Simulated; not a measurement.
# 6-layer 2H-WSSe (2H stacking) in a perpendicular field, part 2 of 3

Aim: how the 6-layer 2H-WSSe (2H stacking) screens a field along its normal, and what the field does to its bands. A positive field points along +c.

Plane-wave DFT, PBE-D3(BJ), built-in PAW.

So far. Step 2 (Relaxation): The lattice constant a goes from 3.250 to 3.216 Å.

### 3. Single point, field 0, start network

A sawtooth potential applies the field, turning back in the middle of the vacuum. With the dipole correction the typed value is the field outside the slab. The induced dipole is small, so the SCF threshold is tight.

The cell differs from the one that the last finished run ended in (c 104.779 → 52.390 Å).

The input, input.yaml:

```yaml
crystal:
  lattice:
    - [3.2163843305, 0.0, 0.0]
    - [-1.6081921652, 2.7854705385, 0.0]
    - [0.0, 0.0, 52.3898134884]
  atoms:
    - { symbol: Se, position: [0.3333333333, 0.6666666667, 0.1717891208] }
    - { symbol: W, position: [0.0, 0.0, 0.204640149] }
    - { symbol: S, position: [0.3333333333, 0.6666666667, 0.2340738466] }
    - { symbol: Se, position: [0.0, 0.0, 0.2907703026] }
    - { symbol: W, position: [0.3333333333, 0.6666666667, 0.3235838623] }
    - { symbol: S, position: [0.0, 0.0, 0.3529856614] }
    - { symbol: Se, position: [0.3333333333, 0.6666666667, 0.4096032194] }
    - { symbol: W, position: [0.0, 0.0, 0.4424103992] }
    - { symbol: S, position: [0.3333333333, 0.6666666667, 0.4718089387] }
    - { symbol: Se, position: [0.0, 0.0, 0.5284478958] }
    - { symbol: W, position: [0.3333333333, 0.6666666667, 0.5612525295] }
    - { symbol: S, position: [0.0, 0.0, 0.5906489039] }
    - { symbol: Se, position: [0.3333333333, 0.6666666667, 0.6472552027] }
    - { symbol: W, position: [0.0, 0.0, 0.6800645718] }
    - { symbol: S, position: [0.3333333333, 0.6666666667, 0.7094440648] }
    - { symbol: Se, position: [0.0, 0.0, 0.765960299] }
    - { symbol: W, position: [0.3333333333, 0.6666666667, 0.7987549204] }
    - { symbol: S, position: [0.0, 0.0, 0.8282108792] }
kpoints:
  mp_grid: { grid: [18, 18, 1] }
  band_path:
    path: [[0, 0, 0], [0.5, 0, 0], [0.33333333, 0.33333333, 0], [0, 0, 0]]
    npoints: 16
hamiltonian:
  xc: pbe
  dispersion: d3bj
scf:
  occupations: { method: fermi_dirac, width: 0.02585 }
  convergence: { dr2_threshold: 1.0e-10 }
efield:
  axis: 3
  dipole_correction: true
  ramp_position: 0.97
  ramp_width: 0.06
  amplitude: 0
output:
  dos: { projected: true, e_range: [-6, 5] }
  write_potential: true
  write_density: true
  volumetric_format: npy
  elf: true
```

The run is started by

```
$ dft run input.yaml --threads 4 --pin off --max-ram 16384MiB --backend cpu --events-out ev --progress --plain --runs-dir out
```

Numbers of over 12 decimals in the logs are rounded to 6 here.

What it wrote:

```text
[...]
Crystal: 18 atoms, lattice volume = 469.368 Å³
Basis set: ecut = 420 eV, 9343 PW (Γ)
Bands: 130, of which v1, the nominal top of the filled ones, is band 108 counted from 1 (107 counted from 0)
Symmetry: 6 space group operations
[...]
k-points: 37 of 324 (time reversal used)
[...]
SCF iter   1: F=—  HF=-100555.520264 eV  |F-HF|=—  |Δ(HF+E_count)|=         —  Δρ=4.64e-3  dr2=1.31e0  ethr=1.77e-3  p=-0.145 e·Å  D=-5.58e-2 V/Å  ΔV_dip=2.92 eV  dr2_dipole=2.09e0  V_vac-E_F(+/−)=6.01/3.09 eV  ⟨swp⟩=7.7  Hψ=19895  notcnv=0  defer=140
efield: sawtooth ramp at fractional position 0.9700 (set: `efield.ramp_position`, or a place that a band, a saddle search or an elastic batch's reference lends), width 0.0600; the density the first Hamiltonian is built on has a dipole p = -0.145 e·Å; the dipole correction subtracts the counter field D = -5.58e-2 V/Å, which shifts the + side's vacuum level by +2.92 eV against the − side's; the planar-averaged density in the ramp window peaks in size at 3.6e-5 e/Å³
[...]
SCF iter   2: F=—  HF=-100555.615245 eV  |F-HF|=—  |Δ(HF+E_count)|=   9.50e-2  Δρ=4.76e-3  dr2=6.26e-1  ethr=6.07e-4  p=-0.115 e·Å  D=-4.42e-2 V/Å  ΔV_dip=2.32 eV  dr2_dipole=6.10e-2  V_vac-E_F(+/−)=5.53/3.21 eV  ⟨swp⟩=2.9  Hψ=6883  notcnv=0  defer=565
[...]
SCF iter  22: F=-100555.514292 eV  HF=-100555.514292 eV  |F-HF|=2.04e-10  |Δ(HF+E_count)|=  2.91e-11  Δρ=3.08e-8  dr2=2.53e-11  ethr=1.00e-12  p=-0.112 e·Å  D=-4.33e-2 V/Å  ΔV_dip=2.27 eV  dr2_dipole=2.73e-11  V_vac-E_F(+/−)=5.64/3.37 eV  ⟨swp⟩=2.0  Hψ=8707  notcnv=0
SCF 1 converged in 22 iterations: F = -100555.514292 eV  dr2 = 2.53e-11
[...]
NSCF: frozen V_eff on 49 k-points
efield: sawtooth ramp at fractional position 0.9700 (kept from the solve that this one continues, or follows in the run), width 0.0600; the density the first Hamiltonian is built on has a dipole p = -0.112 e·Å; the dipole correction subtracts the counter field D = -4.33e-2 V/Å, which shifts the + side's vacuum level by +2.27 eV against the − side's; the planar-averaged density in the ramp window peaks in size at 6.0e-6 e/Å³
[...]
SCF converged after 22 iterations
Free energy (F): -100555.514292 eV
[...]
Internal energy: -100555.512130 eV  (E = F + TS)
E sigma→0 (E₀):  -100555.513211 eV
Entropy (-TS):   -0.002163 eV (-0.120 meV/atom)
Fermi energy:    8.117002 eV
Dipole field:    D = -0.043317 V/Å  (p = -0.112359 e·Å, saw-weighted, corrected)
Work function:   Φ+ = 5.6390 eV   Φ− = 3.3697 eV
Levels:          The Fermi level and band energies are counted from a zero that moves with the ramp; work functions are not
[...]
--- Band table (eV; the first three rows and the last of 37) ---
  k-point 0: bands = [... 104 lower, 7.2988, 7.5249, 7.7966, 8.1835, 9.3880, 9.3880, 9.6613, 9.6613, ... 18 higher]
  k-point 1: bands = [... 104 lower, 7.2730, 7.4865, 7.7366, 8.1121, 9.3410, 9.4303, 9.4637, 9.6501, ... 18 higher]
  k-point 2: bands = [... 104 lower, 7.1216, 7.3514, 7.5654, 7.9070, 9.0279, 9.2707, 9.3620, 9.5266, ... 18 higher]
  k-point 36: bands = [... 104 lower, 7.0333, 7.2924, 7.5611, 7.9965, 8.2738, 8.6191, 8.8866, 9.1443, ... 18 higher]
```

The job ended after 4.4 min (4 threads of Arm Neoverse V1, shared host; peak memory 3.3 GiB).

Reading the cycles: dr2 is the Hartree energy of the density residual (eV), the measure of convergence; HF is the Harris–Foulkes estimate of the energy, which meets the free energy F at convergence.

Numbers from this step:

- energy at zero smearing: -100555.5132 eV
- work function, upper face: 5.639 eV
- work function, lower face: 3.370 eV
- dipole along the normal: -0.1124 e·Å
- step between the vacuum levels: 2.269 eV

The electron's electrostatic potential energy less the Fermi level oscillates, so the rows of the table below give means over windows of 6.26 Å about each position, cut where the curve ends. Its maxima inside the range that stand out by 2 % of the span (Å: eV): 14.1: -1.61, 20.2: -1.32, 26.5: -1.05, 32.7: -0.802, 39.0: -0.476. Its minima: 11.2: -12.1, 17.5: -11.7, 23.7: -11.5, 29.8: -11.2, 36.1: -10.9, 42.3: -10.5.

Running mean over a fixed 2.8 Å (it still follows the layers) of the planar mean; the ramp of the sawtooth is left out. Electron's electrostatic potential energy less the Fermi level against z; means over each step:

z (Å), electron's electrostatic potential energy less the Fermi level (eV) and a bar from the least value:
```
     6.91       -0.3 ##############################
    13.17       -6.9 
    19.43       -6.6 #
    25.69       -6.3 ###
    31.95       -6.0 ####
    38.21       -5.7 #####
    44.47       -1.0 ###########################
```

The density of states has structure finer than the step of the table below, so its rows give means over 0.25 eV, whole bins alone (the curve runs from -6 to 1.99 eV). Peaks (eV: height): -5.610: 21.8, -4.760: 18.8, -4.320: 27.4, -2.310: 20.2, -2.030: 19.5, 1.660: 22.8, 1.830: 20.3.

The density of states by energy, zero at the Fermi level; means over each step:

energy (eV), density of states (states/eV a cell) and a bar:
```
    -5.75       11.9 ####################
    -5.50       13.0 ######################
    -5.25       13.0 ######################
    -5.00       13.2 ######################
    -4.75       13.7 #######################
    -4.50       13.7 #######################
    -4.25       15.5 ###########################
    -4.00       13.8 #######################
    -3.75       13.9 ########################
    -3.50       15.3 ##########################
    -3.25       16.0 ###########################
    -3.00       14.8 #########################
    -2.75       14.5 #########################
    -2.50       14.1 ########################
    -2.25       14.8 #########################
    -2.00       13.6 #######################
    -1.75       11.2 ###################
    -1.50       10.3 #################
    -1.25        7.5 ############
    -1.00        5.4 ########
    -0.75        4.9 #######
    -0.50        2.2 ###
    -0.25        0.9 
     0.00        0.8 
     0.25        2.4 ###
     0.50        3.6 #####
     0.75        6.3 ##########
     1.00        9.6 ################
     1.25       12.8 ######################
     1.50       15.1 ##########################
     1.75       17.5 ##############################
```

Projected DOS per atom over height of the atomic layer and energy from the Fermi level. Layers: Se W S Se W S Se W S Se W S Se W S Se W S from below.

Ten even steps from '_' (0.00 states/eV) to '@' (2.78 states/eV), each cell a mean:
```
..==....##..::@@::::@@....++....--__
..##..::@@::::%%....++__..--________
::@@::..**....==____::______________
::**....==____::____________________
..++____..__________________________
__..________________________________
________________________________::__
__________________________::__..**::
______________..____::__..++....::..
________..____--....**::..--..--::..
__..__..==....++::..::..::::..==::::
..==....==....::..--::..==--::++::==
..==..::::..==--::==::::==::--..::::
::::..==--::==::--==::--::::::..::::
==--::==::----::--..::::..::::::====
==::----::--..--::..::::::----::::--
--::--..--::..::::----==::::--....::
..::::::--------==::::::::::::--====
::----::----....::::::::::----....::
------....::::::::::----::::::......
::::::------::----....::::..::------
::----::::::....::::....::::::::::::
```
Columns: height of the atomic layer (Å) from 9 to 43.4 (not evenly spaced); rows upwards: energy from the Fermi level (eV) from -5.96 to 1.96.

Electronic bands along the path, in eV, zero at the Fermi level:

```tsv
point	band 105	band 106	band 107	band 108	band 109	band 110	band 111	band 112
Γ	-0.82	-0.59	-0.32	0.07	1.27	1.27	1.54	1.54
halfway	-1.66	-1.62	-1.37	-0.97	0.32	0.78	0.85	1.08
M	-1.51	-1.50	-1.06	-1.05	1.09	1.33	1.43	1.70
halfway	-1.44	-1.18	-0.91	-0.47	0.76	1.10	1.37	1.63
K	-1.08	-0.82	-0.56	-0.12	0.16	0.50	0.77	1.03
halfway	-1.55	-1.52	-1.27	-0.83	0.01	0.43	0.73	0.94
Γ	-0.82	-0.59	-0.32	0.07	1.27	1.27	1.54	1.54
```

Valence density in the ca plane at fractional y = 0.667, with atoms of Se and S and W within 0.2 Å of it. It is the smooth field of the valence electrons, not physical close to the nuclei.

Values in e/Å³, 5 rows by 16 columns, each cell a mean:
```
 0  0  0  0  0  0  0  0  1  1  0  0  0  1  0  0
 0  0  0  0  0  0  0  0  0  0  0  0  0  0  0  1
 0  0  0  0  0  0  1  7  0  1  1  0  0  0  2  4
 0  0  0  0  0  0  2 15  0  1  1  1  0  0  2  4
 0  0  0  0  0  0  0  1  0  0  1  0  0  0  1  1
```
Columns run along c (16.0 Å, from fractional 0.04 to 0.34 of the cell), rows up along a (3.2 Å). Atoms in or near the plane, at fractional coordinates: Se at (0.17, 0.33), S at (0.23, 0.33), W at (0.32, 0.33).

ELF in the ca plane at fractional y = 0.667, with atoms of Se and S and W within 0.2 Å of it. It is the smooth field of the valence electrons, not physical close to the nuclei.

Ten even steps from '0' (0.00) to '9' (0.93), each cell a mean:
```
00000000000000000123332233123321015777753334
00000000000000000122331233122210016777764334
00000000000000024667764222367764103667642222
00000000000001368887776423688898401234424664
00000000000002579984366423662389710012247447
00000000000002589984256423661289710012247337
00000000000001368987677423687799500234335665
00000000000000135777775222368875103566642332
```
Columns run along c (16.0 Å, from fractional 0.04 to 0.34 of the cell), rows up along a (3.2 Å). Atoms in or near the plane, at fractional coordinates: Se at (0.17, 0.33), S at (0.23, 0.33), W at (0.32, 0.33).

Electrostatic potential energy in the ca plane at fractional y = 0.667, with atoms of Se and S and W within 0.2 Å of it. With pseudopotentials it is smooth inside the atoms' cores, unlike the true potential.

Values in eV, 5 rows by 16 columns, each cell a mean:
```
 13  12  12  12  12  12  10   8  -3  -4   9  11   9  -3   6   6
 13  12  12  12  12  12   8   1   1   0   4  10  10   3   2  -3
 13  12  12  12  12  12  -3  -8   2   1 -26   0  11   9 -16 -32
 13  12  12  12  12  12  -3  -5   1  -1 -27  -3  11   9 -20 -35
 13  12  12  12  12  12   3  -6   2   2  -7   7  10   6  -4 -16
```
Columns run along c (16.0 Å, from fractional 0.04 to 0.34 of the cell; values clipped at the 3rd and 97th percentile), rows up along a (3.2 Å). Atoms in or near the plane, at fractional coordinates: Se at (0.17, 0.33), S at (0.23, 0.33), W at (0.32, 0.33).

The work function of the upper face is 5.64 eV.

### 4. Atoms held, field 0.1 V/Å

Changes to input.yaml since step 3:

```diff
@@ -40,5 +40,4 @@
   ramp_width: 0.06
-  amplitude: 0
+  amplitude: 0.1
 output:
-  dos: { projected: true, e_range: [-6, 5] }
   write_potential: true
@@ -46,2 +45 @@
   volumetric_format: npy
-  elf: true
```

What it wrote:

```text
[...]
Crystal: 18 atoms, lattice volume = 469.368 Å³
Basis set: ecut = 420 eV, 9343 PW (Γ)
Bands: 130, of which v1, the nominal top of the filled ones, is band 108 counted from 1 (107 counted from 0)
Symmetry: 6 space group operations
[...]
k-points: 37 of 324 (time reversal used)
[...]
k-point 0: bands = [... 104 lower, 7.2987, 7.5262, 7.7965, 8.1882, 9.3750, 9.3750, 9.6436, 9.6436, ... 18 higher]
  k-point 1: bands = [... 104 lower, 7.2724, 7.4880, 7.7367, 8.1177, 9.3273, 9.4177, 9.4436, 9.6319, ... 18 higher]
  k-point 2: bands = [... 104 lower, 7.1195, 7.3502, 7.5660, 7.9163, 9.0054, 9.2587, 9.3480, 9.5237, ... 18 higher]
  k-point 36: bands = [... 104 lower, 7.0307, 7.2869, 7.5533, 8.0077, 8.2598, 8.6184, 8.8841, 9.1388, ... 18 higher]
[key lines of the parts left out:]
SCF converged after 39 iterations
Free energy (F): -100555.512052 eV
Fermi energy:    8.109372 eV
Dipole field:    D = 0.026051 V/Å  (p = 0.067573 e·Å, saw-weighted, corrected)
```

It took 16 min on 4 threads; peak memory 5.1 GiB; 62 min of CPU time.

The dipole is 0.0676 e·Å, 0.180 e·Å from its value without field.

### 5. Single point, field -0.1 V/Å

Changes to input.yaml since step 4:

```diff
@@ -40,3 +40,3 @@
   ramp_width: 0.06
-  amplitude: 0.1
+  amplitude: -0.1
 output:
```

What it wrote:

```text
[...]
Crystal: 18 atoms, lattice volume = 469.368 Å³
Basis set: ecut = 420 eV, 9343 PW (Γ)
Bands: 130, of which v1, the nominal top of the filled ones, is band 108 counted from 1 (107 counted from 0)
Symmetry: 6 space group operations
[...]
k-points: 37 of 324 (time reversal used)
[...]
k-point 0: bands = [... 104 lower, 7.2983, 7.5227, 7.7960, 8.1776, 9.4026, 9.4026, 9.6807, 9.6807, ... 18 higher]
  k-point 1: bands = [... 104 lower, 7.2731, 7.4840, 7.7357, 8.1052, 9.3563, 9.4444, 9.4852, 9.6699, ... 18 higher]
  k-point 2: bands = [... 104 lower, 7.1235, 7.3518, 7.5638, 7.8962, 9.0515, 9.2840, 9.3776, 9.5298, ... 18 higher]
  k-point 36: bands = [... 104 lower, 7.0359, 7.2979, 7.5689, 7.9823, 8.2896, 8.6199, 8.8890, 9.1499, ... 18 higher]
[key lines of the parts left out:]
SCF converged after 29 iterations
Free energy (F): -100555.534511 eV
Fermi energy:    8.124204 eV
Dipole field:    D = -0.112565 V/Å  (p = -0.291981 e·Å, saw-weighted, corrected)
```

Wall time 5.1 min (4 threads); peak memory 3 GiB; 20 min of CPU time.

The dipole is -0.292 e·Å, -0.180 e·Å from its value without field.

### 6. Atoms held, field 0.2 V/Å

Changes to input.yaml since step 5:

```diff
@@ -40,3 +40,3 @@
   ramp_width: 0.06
-  amplitude: -0.1
+  amplitude: 0.2
 output:
```

What it wrote:

```text
[...]
Crystal: 18 atoms, lattice volume = 469.368 Å³
Basis set: ecut = 420 eV, 9343 PW (Γ)
Bands: 130, of which v1, the nominal top of the filled ones, is band 108 counted from 1 (107 counted from 0)
Symmetry: 6 space group operations
[...]
k-points: 37 of 324 (time reversal used)
[...]
k-point 0: bands = [... 104 lower, 7.2981, 7.5270, 7.7961, 8.1924, 9.3624, 9.3624, 9.6265, 9.6265, ... 18 higher]
  k-point 1: bands = [... 104 lower, 7.2714, 7.4888, 7.7366, 8.1228, 9.3138, 9.4056, 9.4234, 9.6144, ... 18 higher]
  k-point 2: bands = [... 104 lower, 7.1170, 7.3487, 7.5662, 7.9247, 8.9828, 9.2471, 9.3344, 9.5205, ... 18 higher]
  k-point 36: bands = [... 104 lower, 7.0278, 7.2817, 7.5460, 8.0169, 8.2463, 8.6170, 8.8813, 9.1336, ... 18 higher]
[key lines of the parts left out:]
SCF converged after 42 iterations
Free energy (F): -100555.527813 eV
Fermi energy:    8.100766 eV
Dipole field:    D = 0.095481 V/Å  (p = 0.247666 e·Å, saw-weighted, corrected)
```

Run time: 5.9 min. Hardware: 4 threads; peak memory 3 GiB.

The dipole is 0.248 e·Å, 0.360 e·Å from its value without field.

[end of part 2 of 3]

[Logs are printed without paths, hosts, clocks, repeated set-up lines and the standing remarks that a program may print on its own settings, such as how far it seeks lower states.]

[Hosts, paths, dates, database ids (printed as entryN), source tags and the programs' standing remarks are cut or masked in the printed files.]

[Maps of the electrostatic potential energy from the program leave out the sawtooth potential of an applied field or a dipole correction, so their vacuum need not be flat; planar profiles and work functions include it.]

[The density of states shown here was stored with 400 of the rows of the run's finer table, so its peaks can read low, often by over a quarter, or be missed, and its means over a window can be off by a tenth or more.]
